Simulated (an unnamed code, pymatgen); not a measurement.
# MoS: how the pattern answers strain component xx

Space group P-1 (no. 2), a = 3.5688 Å, b = 3.5702 Å, c = 10.5118 Å, α = 80.28°, β = 85.75°, γ = 75.26°.

```csv
site,atom,x,y,z
2i,Mo,0.6920,0.6694,0.5602
2i,S,0.6915,0.7552,0.3301
```

The structure is made up (other elements in a known structure type) and was relaxed with DFT (PBE) in that symmetry; it need not be stable.

Simulated with pymatgen: kinematic powder X-ray diffraction, neutral independent atoms without anomalous dispersion, Lorentz-polarisation factor of an unpolarised beam without monochromator; isotropic B of 0.22 Å² (Mo) and 0.42 Å² (S).

Radiation: Ag Kα (mean) X-rays, λ = 0.560885 Å; lines of intensity 0.5 or more. The frame has x along a, y in the ab plane and z along c*. The series: strain component xx, fractional coordinates held.

Lines within 0.002° are merged and each list is scaled to its strongest, cut at its first lines and, in the strained lists, at 1. Unstrained pattern:

| 2θ (°) | d (Å) | I | hkl |
| --- | --- | --- | --- |
| 3.104 | 10.3554 | 100.0 | 001 |
| 6.210 | 5.1777 | 5.1 | 002 |
| 9.326 | 3.4496 | 1.6 | 100 |
| 9.433 | 3.4108 | 1.5 | 010 |
| 9.461 | 3.4005 | 1.2 | 011 |
| 9.734 | 3.3053 | 0.7 | 101 |
| 9.927 | 3.2412 | 1.2 | 1 0 -1 |
| 10.382 | 3.0995 | 1.1 | 0 1 -1 |
| 11.380 | 2.8285 | 1.3 | 1 0 -2 |
| 11.465 | 2.8076 | 3.6 | 111 |
| 11.525 | 2.7932 | 3.7 | 110 |
| 12.084 | 2.6643 | 1.6 | 0 1 -2 |
| 12.195 | 2.6401 | 1.2 | 013 |
| 12.227 | 2.6334 | 1.8 | 112 |
| 12.393 | 2.5982 | 1.1 | 1 1 -1 |
| 12.981 | 2.4809 | 2.0 | 103 |
| 13.415 | 2.4011 | 2.1 | 1 0 -3 |
| 13.674 | 2.3557 | 1.1 | 113 |
| 14.275 | 2.2570 | 2.4 | 0 1 -3 |
| 14.408 | 2.2364 | 2.8 | 014 |
| 14.832 | 2.1728 | 3.4 | 1 -1 0 |
| 14.914 | 2.1608 | 3.0 | -1 1 1 |

Strain +0.005: cell a = 3.5867 Å, b = 3.5713 Å, c = 10.5121 Å, α = 80.27°, β = 85.73°, γ = 75.19°; space group P-1.

```
2θ (°)      I      hkl
 3.104  100.0      001
 6.210    5.1      002
 9.283    1.6      100
 9.433    1.5      010
 9.461    1.2      011
 9.887    1.2   1 0 -1
10.382    1.1   0 1 -1
11.345    1.4   1 0 -2
11.430    3.6      111
11.489    3.8      110
12.084    1.6   0 1 -2
12.193    1.9      112
12.195    1.2      013
12.360    1.1   1 1 -1
12.950    2.0      103
13.384    2.2   1 0 -3
13.644    1.1      113
14.275    2.4   0 1 -3
14.408    2.8      014
14.804    3.4   1 -1 0
14.887    3.0  1 -1 -1
```

Strain +0.02: cell a = 3.6402 Å, b = 3.5749 Å, c = 10.5130 Å, α = 80.25°, β = 85.67°, γ = 74.98°; space group P-1.

| 2θ (°) | I | hkl |
| --- | --- | --- |
| 3.104 | 100.0 | 001 |
| 6.210 | 5.1 | 002 |
| 9.155 | 1.7 | 100 |
| 9.433 | 1.5 | 010 |
| 9.461 | 1.2 | 011 |
| 9.767 | 1.2 | 1 0 -1 |
| 10.382 | 1.1 | 0 1 -1 |
| 11.240 | 1.4 | 1 0 -2 |
| 11.326 | 3.7 | 111 |
| 11.386 | 3.9 | 110 |
| 12.084 | 1.6 | 0 1 -2 |
| 12.096 | 1.9 | 112 |
| 12.195 | 1.2 | 013 |
| 12.264 | 1.1 | 1 1 -1 |
| 12.858 | 2.1 | 103 |
| 13.296 | 2.2 | 1 0 -3 |
| 13.557 | 1.1 | 113 |
| 14.275 | 2.4 | 0 1 -3 |
| 14.408 | 2.8 | 014 |
| 14.724 | 3.4 | 1 -1 0 |
| 14.807 | 3.0 | 1 -1 -1 |

At strain +0.02, 001 at 3.104° hardly moves; 002 at 6.210° hardly moves; 110 at 11.525° moves to 11.386°; 111 at 11.465° moves to 11.326°. The space group is kept, so lines move without splitting. A line shifts by Δ(2θ) = −2 tan θ Δd/d, more at high angle for equal Δd/d.

**Question.** Another member of the series gives these lines. What strain (same component and sign)?

```
2θ (°)      I
 3.104  100.0
 6.210    5.1
 9.240    1.6
 9.433    1.5
 9.461    1.2
 9.846    1.2
10.382    1.1
11.310    1.4
11.395    3.6
11.455    3.8
12.084    1.6
12.161    1.9
12.195    1.2
12.328    1.1
12.919    2.1
13.354    2.2
13.615    1.1
14.275    2.4
```

The line 100 stands at 9.283° for +0.005 and 9.155° for +0.02. Here it is at 9.240°, which interpolates to +0.0100. Strain +0.01; cell a = 3.6045 Å, b = 3.5725 Å, c = 10.5124 Å, α = 80.27°, β = 85.71°, γ = 75.12°.

Measured cost of this study's runs, whether or not they are used above (MoS), all on 4 threads of Arm Neoverse V1, shared host:

| program | run | level | atoms | k-mesh | cutoff | runs | wall time |
| --- | --- | --- | --- | --- | --- | --- | --- |
| pymatgen | X-ray powder pattern | – | – | – | – | 4 | 1.4 s each |
| unnamed code | cell relaxation | PBE | 4 | 7×7×3 | 420 eV | 1 | 1.9 min |

[Logs are printed without paths, hosts, clocks, repeated set-up lines and the standing remarks that a program may print on its own settings, such as how far it seeks lower states.]

[A formula made up here can match a known compound.]
